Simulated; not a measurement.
# InS monolayer: modes against biaxial strain in the plane of the sheet, part 2 of 3

Wanted: the shifts of the zone-centre modes of InS monolayer with strain.

DFT PBEsol, scalar-relativistic, plane waves, PAW; PAW set soft_1.

So far: Set-up; Bringing the structure to rest.

### Step 3. Tight relaxation

Phonons need small forces and stress, so the relaxation is finished with tight tolerances on 9×9×1 k points.

Contents of input.yaml:

```yaml
crystal:
  lattice:
    - [3.844339704, 0.0, 0.0]
    - [-1.922169852, 3.3292958445, 0.0]
    - [0.0, 0.0, 33.7]
  atoms:
    - { symbol: In, position: [0.3333333333, 0.6666666667, 0.3676168625] }
    - { symbol: In, position: [0.3333333333, 0.6666666667, 0.2852021286] }
    - { symbol: S, position: [0.6666666667, 0.3333333333, 0.4028575904] }
    - { symbol: S, position: [0.6666666667, 0.3333333333, 0.2499614007] }
  periodic: [true, true, false]
kpoints:
  mp_grid: { grid: [9, 9, 1] }
hamiltonian:
  xc: pbesol
  pseudopotentials: { kind: paw, paw: { folder: soft_1 }, xc_functional: pbe }
scf:
  occupations: { method: fixed }
output:
  forces: true
  stress: true
  eigenvalues: true
  write_density: true
  write_potential: true
  elf: true
  volumetric_format: npy
relax:
  adjacent_minimum: "off"
  f_tol: 0.001
  max_steps: 60
  cell: { stress_2d_tol: 0.002 }
```

The run is started by

```
> dft run input.yaml --threads 4 --pin off --max-ram 16384MiB --backend cpu --events-out ev --progress --plain --runs-dir out
```

Numbers of over 12 decimals in the logs are rounded to 6 here.

Log:

```text
[...]
Crystal: 4 atoms, lattice volume = 431.324 Å³
Basis set: ecut = 420 eV, 8381 PW (Γ), exchange–correlation on 54×54×480 points (8 copies of the dense FFT grid, shifted against one another)
Bands: 23, of which v1, the nominal top of the filled ones, is band 19 counted from 1 (18 counted from 0)
Symmetry: 12 space group operations
[...]
k-points: 12 of 81 (time reversal used)
[...]
--- Relaxed structure (2 steps of the walk, 2 accepted, 1 SCFs on fresh bases) ---
[...]
cell:  # Å, volume = 431.2933 Å³
    - [3.844201, 0, 0]
    - [-1.922101, 3.329176, 0]
    - [0, 0, 33.7]
  atoms:
    - { symbol: In, position: [0.333333, 0.666667, 0.367619] }
    - { symbol: In, position: [0.333333, 0.666667, 0.285200] }
    - { symbol: S, position: [0.666667, 0.333333, 0.402863] }
    - { symbol: S, position: [0.666667, 0.333333, 0.249956] }
[key lines of the parts left out:]
SCF converged after 12 iterations
Free energy (F): -12822.803080 eV
Fermi energy:    -6.406681 eV
P = ½ c Tr σ = -0.0013 N/m
```

Elapsed: 13 s, on 4 threads of Arm Neoverse V1, shared host; peak memory 0.69 GiB.

Little changed from the start: no atom moved by 0.005 Å and no cell edge by 0.1 %.

This step gave:

```yaml
gap_on_the_k_mesh: 1.886 eV
```

ELF in the ac plane at fractional y = 0.333, with atoms of S within 0.2 Å of it. It is the smooth field of the valence electrons, not physical close to the nuclei.

Ten even steps from '_' (0.00) to '@' (0.83), each cell a mean:
```
____________________________
____________________________
____________________________
____________________________
____________________________
____________________________
____________________________
____________________________
____________________________
____________________________
____________________________
____________________________
____________....::::::::..__
--..____::**%%@@@@@@@@@@%%##
==::..::==##@@@@**==++%%@@%%
----------::::::------::::::
----====--::::............::
==::::::--**%%%%**++++%%%%##
==..____--##@@@@@@%%%%@@@@%%
__________..::----====--::..
____________________________
____________________________
____________________________
____________________________
```
Columns run along a (3.8 Å), rows up along c (33.7 Å). Atoms in or near the plane, at fractional coordinates: S at (0.67, 0.40), S at (0.67, 0.25).

Electrostatic potential energy in the ac plane at fractional y = 0.333, with atoms of S within 0.2 Å of it. With pseudopotentials it is smooth inside the atoms' cores, unlike the true potential.

Ten even steps from '_' (-22 eV) to '@' (0 eV), each cell a mean:
```
@@@@@@@@@@@@@@@@@@@@@@@@@@@@
@@@@@@@@@@@@@@@@@@@@@@@@@@@@
@@@@@@@@@@@@@@@@@@@@@@@@@@@@
@@@@@@@@@@@@@@@@@@@@@@@@@@@@
@@@@@@@@@@@@@@@@@@@@@@@@@@@@
@@@@@@@@@@@@@@@@@@@@@@@@@@@@
@@@@@@@@@@@@@@@@@@@@@@@@@@@@
@@@@@@@@@@@@@@@@@@@@@@@@@@@@
@@@@@@@@@@@@@@@@@@@@@@@@@@@@
@@@@@@@@@@@@@@@@@@@@@@@@@@@@
@@@@@@@@@@@@@@@@@@@@@@@@@@@@
@@@@@@@@@@@@@@@@@@@@@@@@@@@@
@@@@@@@@@@@@@@@@@@@@@@@@@@@@
@@@@@@@@@@@@%%**++++++**##@@
############==..________--**
##******####%%%%%%%%%%%%%%%%
####**####%%%%%%@@@@@@%%%%%%
##********##++::......::==**
@@@@@@@@@@%%##==------==**%%
@@@@@@@@@@@@@@@@@@@@@@@@@@@@
@@@@@@@@@@@@@@@@@@@@@@@@@@@@
@@@@@@@@@@@@@@@@@@@@@@@@@@@@
@@@@@@@@@@@@@@@@@@@@@@@@@@@@
@@@@@@@@@@@@@@@@@@@@@@@@@@@@
```
Columns run along a (3.8 Å; values clipped at the 3rd and 97th percentile), rows up along c (33.7 Å). Atoms in or near the plane, at fractional coordinates: S at (0.67, 0.40), S at (0.67, 0.25).

Valence density in the ac plane at fractional y = 0.333, with atoms of S within 0.2 Å of it. It is the smooth field of the valence electrons, not physical close to the nuclei.

Ten steps, logarithmic in the rise over the least value, from '_' (0.00 × 1e-1 e/Å³) to '@' (8.98 × 1e-1 e/Å³), each cell a mean:
```
____________________________
____________________________
____________________________
____________________________
____________________________
____________________________
____________________________
____________________________
____________________________
____________________________
____________________________
____________________________
________________......______
==--::::--++**##%%%%%%%%##++
**********##%%@@@@@@@@@@@@%%
**********++++++++++++++++++
++******++++==============++
##********##%%@@@@@@@@@@@@%%
++------==**##%%@@@@@@@@%%**
____________....::::::......
____________________________
____________________________
____________________________
____________________________
```
Columns run along a (3.8 Å), rows up along c (33.7 Å). Atoms in or near the plane, at fractional coordinates: S at (0.67, 0.40), S at (0.67, 0.25).

The largest force component left is 0.27 meV/Å, within the tolerances set.

### Step 4. Zone-centre response at rest

The force constants come from the linear response of the density to a displacement.

The modes at rest are the reference of the series.

input.yaml, the sections that differ from step 3:

```yaml
crystal:
  lattice:
    - [3.844201171, 0.0, 0.0]
    - [-1.9221005855, 3.3291758713, 0.0]
    - [0.0, 0.0, 33.7]
  atoms:
    - { symbol: In, position: [0.3333333333, 0.6666666667, 0.36761857] }
    - { symbol: In, position: [0.3333333333, 0.6666666667, 0.2852004211] }
    - { symbol: S, position: [0.6666666667, 0.3333333333, 0.4028629419] }
    - { symbol: S, position: [0.6666666667, 0.3333333333, 0.2499560492] }
  periodic: [true, true, false]
output:
  eigenvalues: true
phonons:
  method: dfpt
# kpoints, hamiltonian, scf: as in step 3
# relax: removed
```

Log:

```text
Warning: crystal.symmetry: narrowed to the stabiliser of the run's FFT grids — unitary ops 12 → 6. A phonons.method: dfpt run fills in the rows of the dynamical matrix that it does not solve by its symmetry operations, which is exact only for operations that map its FFT grids onto themselves: filled in by any other, the frequencies could depend on the order in which like atoms are typed, or, by more than the grids' own error, on where the crystal sits among the grids' points. Excluded: 6 operations. The run can therefore solve more perturbations, solve them on more k-points, or both, and cost more. [rest of the remark cut]
[...]
Crystal: 4 atoms, lattice volume = 431.293 Å³
Basis set: ecut = 420 eV, 8381 PW (Γ), exchange–correlation on 54×54×480 points (8 copies of the dense FFT grid, shifted against one another)
Bands: 23, of which v1, the nominal top of the filled ones, is band 19 counted from 1 (18 counted from 0)
Symmetry: 12 space group operations
k-points: 25 of 81 (irreducible under 2 space group operations, time reversal used)
[...]
SCF iter   1: F=—  HF=-12823.541380 eV  |F-HF|=—  |Δ(HF+E_count)|=         —  Δρ=1.78e-2  dr2=2.71e0  ethr=3.10e-3  ⟨swp⟩=7.3  Hψ=3290  notcnv=0  defer=49
[...]
SCF iter  11: F=-12822.803080 eV  HF=-12822.803080 eV  |F-HF|=2.36e-11  |Δ(HF+E_count)|=  1.13e-10  Δρ=3.21e-8  dr2=1.14e-11  ethr=1.00e-12  ⟨swp⟩=8.7  Hψ=3739  notcnv=0
SCF 1 converged in 11 iterations: F = -12822.803080 eV  dr2 = 1.14e-11
[...]
DFPT response loops at Γ: preconditioner auto → none (the input reference at scf.mixing.eps_inf says where Resta's filter doesn't serve); β = 0.50; Broyden in place of MSR1
SCF converged after 11 iterations
Free energy (F): -12822.803080 eV
[...]
Internal energy: -12822.803080 eV  (E = F + TS)
E sigma→0 (E₀):  -12822.803080 eV
Fermi energy:    -6.406681 eV
[...]
--- Band table (eV; the first three rows and the last of 25) ---
  k-point 0: bands = [... 15 lower, -7.1119, -7.0468, -7.0468, -6.5026, -4.5210, -3.1509, -0.7771, -0.7771]
  k-point 1: bands = [... 15 lower, -7.6284, -7.2575, -7.1764, -6.4356, -3.9979, -2.5915, -1.4603, -0.6609]
  k-point 2: bands = [... 15 lower, -8.2565, -7.5939, -7.4777, -6.4237, -3.3882, -2.9185, -1.3077, -1.1094]
  k-point 24: bands = [... 15 lower, -8.8555, -8.6506, -8.0438, -6.7602, -3.2104, -2.9077, -1.9341, -0.8777]
--- Phonons (Γ-DFPT): 8 representative perturbations + reference, on 25 of 81 k-points (Σ response iterations 32) ---
  ASR residual: 3.089e-5 → 0.000e0 eV/Å²; symmetrization residual: 2.311e-5 eV/Å²
  The last average, over the group as it would stand without the narrowing to the FFT grids, took up to 2.827e-6 eV/Å² of the zone centre's force constants
  ASR residual per site (eV/Å²): 2.90e-5 3.09e-5 2.30e-5 2.41e-5
  Γ frequencies (cm⁻¹): 0.00 0.00 0.00 42.25 42.25 134.84 249.98 249.98 252.10 252.10 281.68 289.72
  non-analytic LO–TO correction: not included (Born effective charges unavailable; polar crystals: no LO–TO splitting at Γ)
```

It took 70 s on 4 threads; peak memory 1.4 GiB.

Reading the cycles: dr2 is the Hartree energy of the density residual (eV), the measure of convergence; HF is the Harris–Foulkes estimate of the energy, which meets the free energy F at convergence.

Numbers from this step:

```
sum-rule residual before enforcement                    : 3.09e-5 eV/Å²
point group                                             : -6m2
highest optical mode at the zone centre (no LO-TO term) : 289.7 cm⁻¹
lowest optical zone-centre mode                         : 42.25 cm⁻¹
```

Without the LO-TO term. Patterns of degenerate modes are one choice out of their space. Modes at Γ, with each element's share of the kinetic energy:

```tsv
mode	frequency (cm⁻¹)	symmetry	In %	S %
1	0.0	acoustic	78	22
2	0.0	acoustic	78	22
3	0.0	acoustic	78	22
4	42.2	E''	81	19
5	42.2	E''	81	19
6	134.8	A1'	67	33
7	250.0	E''	19	81
8	250.0	E''	19	81
9	252.1	E'	22	78
10	252.1	E'	22	78
11	281.7	A2''	22	78
12	289.7	A1'	33	67
```

Displacements in mode 4 (42.2 cm⁻¹), the largest set to 1:
```
In1  0.40 -1.00  0.00
In2 -0.40  1.00  0.00
S3   0.37 -0.92  0.00
S4  -0.37  0.92  0.00
```

Displacements in mode 8 (250.0 cm⁻¹), the largest set to 1:
```
In1 -0.03 -0.26  0.00
In2  0.03  0.26  0.00
S3   0.11  1.00  0.00
S4  -0.11 -1.00  0.00
```

Before it was imposed, the acoustic sum rule was missed by 3.1e-5 eV/Å². Small misses are needed for a sound result but don't prove that mesh and cutoff are converged. The lowest optical mode is real, 42.2 cm⁻¹.

### Step 5. Relaxation of a member: biaxial strain of +5 % in the plane of the sheet

The cell takes a biaxial strain of +5 % in the plane of the sheet. The cell is held, and the atoms relax in it.

input.yaml, the sections that differ from step 4:

```yaml
crystal:
  lattice:
    - [4.0364112295, 0.0, 0.0]
    - [-2.0182056148, 3.4956346649, 0.0]
    - [0.0, 0.0, 33.7]
  atoms:
    - { symbol: In, position: [0.3333333333, 0.6666666667, 0.3677459079] }
    - { symbol: In, position: [0.3333333333, 0.6666666667, 0.2850730832] }
    - { symbol: S, position: [0.6666666667, 0.3333333333, 0.4002843877] }
    - { symbol: S, position: [0.6666666667, 0.3333333333, 0.2525346034] }
  periodic: [true, true, false]
output:
  forces: true
  stress: true
  eigenvalues: true
relax:
  adjacent_minimum: "off"
  f_tol: 0.001
  max_steps: 60
# kpoints, hamiltonian, scf: as in step 4
# phonons: removed
```

Log:

```text
[...]
F+E_penalty+E_count = -12822.65868290 eV   max|allowed force component| = 8.764e-5 eV/Å
  cell:  # Å, volume = 475.5009 Å³
    - [4.036411, 2.8867545046514916e-11, 0.0]
    - [-2.018206, 3.495635, 0.0]
    - [0.0, 0.0, 33.7]
  atoms:
    - { symbol: In, position: [0.333333, 0.666667, 0.367776] }
    - { symbol: In, position: [0.333333, 0.666667, 0.285043] }
    - { symbol: S, position: [0.666667, 0.333333, 0.399622] }
    - { symbol: S, position: [0.666667, 0.333333, 0.253197] }
[key lines of the parts left out:]
SCF converged after 5 iterations
Free energy (F): -12822.658683 eV
Fermi energy:    -6.119331 eV
P = ½ c Tr σ = -3.2545 N/m
```

Run time: 17 s. Hardware: 4 threads; peak memory 0.72 GiB.

The steps of the relaxation:

```tsv
step	energy less that of the first step (eV)	largest force component (eV/Å)
1	0.0000	0.1338
2	-0.0016	0.0959
3	-0.0031	0.0029
4	-0.0031	0.0030
5	-0.0031	0.0001
```

The run keeps the 12 symmetry operations that it works with, so distortions that break them were not tested.

The atoms that moved most (Å):

```tsv
atom	dx	dy	dz	length
S3	0.000	0.000	-0.022	0.022
S4	0.000	0.000	0.022	0.022
```

Numbers from this step:

| Property | Result |
| --- | --- |
| gap on the k-mesh | 1.043 eV |
| area per atom | 3.527 Å² |

The largest force component left is 0.088 meV/Å.

### Step 6. Modes of this member: biaxial strain of +5 % in the plane of the sheet

The zone-centre modes follow for biaxial strain of +5 % in the plane of the sheet.

input.yaml, the sections that differ from step 5:

```yaml
crystal:
  lattice:
    - [4.0364112295, 0.0, 0.0]
    - [-2.0182056148, 3.4956346649, 0.0]
    - [0.0, 0.0, 33.7]
  atoms:
    - { symbol: In, position: [0.3333333333, 0.6666666667, 0.3677762027] }
    - { symbol: In, position: [0.3333333333, 0.6666666667, 0.2850427884] }
    - { symbol: S, position: [0.6666666667, 0.3333333333, 0.3996219439] }
    - { symbol: S, position: [0.6666666667, 0.3333333333, 0.2531970472] }
  periodic: [true, true, false]
output:
  eigenvalues: true
phonons:
  method: dfpt
# kpoints, hamiltonian, scf: as in step 5
# relax: removed
```

Log:

```text
[...]
Crystal: 4 atoms, lattice volume = 475.501 Å³
Basis set: ecut = 420 eV, 9329 PW (Γ), exchange–correlation on 54×54×480 points (8 copies of the dense FFT grid, shifted against one another)
Bands: 23, of which v1, the nominal top of the filled ones, is band 19 counted from 1 (18 counted from 0)
Symmetry: 12 space group operations
k-points: 25 of 81 (irreducible under 2 space group operations, time reversal used)
[...]
SCF iter   1: F=—  HF=-12823.446698 eV  |F-HF|=—  |Δ(HF+E_count)|=         —  Δρ=1.72e-2  dr2=2.84e0  ethr=3.10e-3  ⟨swp⟩=7.2  Hψ=3229  notcnv=0  defer=49
[...]
SCF iter  11: F=-12822.658683 eV  HF=-12822.658683 eV  |F-HF|=3.09e-11  |Δ(HF+E_count)|=  4.00e-11  Δρ=5.51e-8  dr2=2.62e-11  ethr=1.00e-12  ⟨swp⟩=22.2  Hψ=6458  notcnv=0
SCF 1 converged in 11 iterations: F = -12822.658683 eV  dr2 = 2.62e-11
[...]
SCF converged after 11 iterations
Free energy (F): -12822.658683 eV
[...]
Internal energy: -12822.658683 eV  (E = F + TS)
E sigma→0 (E₀):  -12822.658683 eV
Fermi energy:    -6.119316 eV
[...]
--- Band table (eV; the first three rows and the last of 25) ---
  k-point 0: bands = [... 15 lower, -7.3749, -7.2959, -7.2959, -6.2461, -5.0768, -3.6109, -1.3484, -1.3484]
  k-point 1: bands = [... 15 lower, -7.7374, -7.5051, -7.4098, -6.1366, -4.5237, -3.1659, -1.8776, -1.1982]
  k-point 2: bands = [... 15 lower, -8.0095, -7.8058, -7.6756, -6.1592, -3.8251, -3.2016, -1.7717, -1.1598]
  k-point 24: bands = [... 15 lower, -8.6444, -8.6274, -7.7526, -6.5879, -3.0876, -3.0797, -1.9261, -0.9317]
[...]
ASR residual: 1.143e-4 → 0.000e0 eV/Å²; symmetrization residual: 3.729e-5 eV/Å²
[...]
ASR residual per site (eV/Å²): 3.66e-5 3.40e-5 1.14e-4 1.05e-4
[...]
```

The job ended after 83 s (4 threads; peak memory 1.5 GiB).

This step gave:

- sum-rule residual before enforcement: 1.14e-4 eV/Å²
- highest optical mode at the zone centre (no LO-TO term): 256.8 cm⁻¹
- lowest optical zone-centre mode: 41.99 cm⁻¹

Without the LO-TO term. Patterns of degenerate modes are one choice out of their space. Modes at Γ, with each element's share of the kinetic energy:

```tsv
mode	frequency (cm⁻¹)	symmetry	In %	S %
1	0.0	acoustic	78	22
2	0.0	acoustic	78	22
3	0.0	acoustic	78	22
4	42.0	E''	82	18
5	42.0	E''	82	18
6	131.4	A1'	62	38
7	231.3	E''	18	82
8	231.3	E''	18	82
9	233.3	E'	22	78
10	233.3	E'	22	78
11	246.3	A2''	22	78
12	256.8	A1'	38	62
```

Displacements in mode 4 (42.0 cm⁻¹), the largest set to 1:
```
In1  0.15  1.00  0.00
In2 -0.15 -1.00  0.00
S3   0.13  0.90  0.00
S4  -0.13 -0.90  0.00
```

Displacements in mode 7 (231.3 cm⁻¹), the largest set to 1:
```
In1  0.01 -0.25  0.00
In2 -0.01  0.25  0.00
S3  -0.05  1.00  0.00
S4   0.05 -1.00  0.00
```

The lowest optical mode is real, 42.0 cm⁻¹, and the highest lies at 256.8 cm⁻¹.

Between step 4 and this run (strain 5 %) the value for the highest optical mode at the zone centre (no LO-TO term) moves from 290 cm⁻¹ to 257 cm⁻¹ (-11 %).

[end of part 2 of 3]

[Logs are printed without paths, hosts, clocks, repeated set-up lines and the standing remarks that a program may print on its own settings, such as how far it seeks lower states.]

[Hosts, paths, dates, database ids (printed as entryN), source tags and the programs' standing remarks are cut or masked in the printed files.]
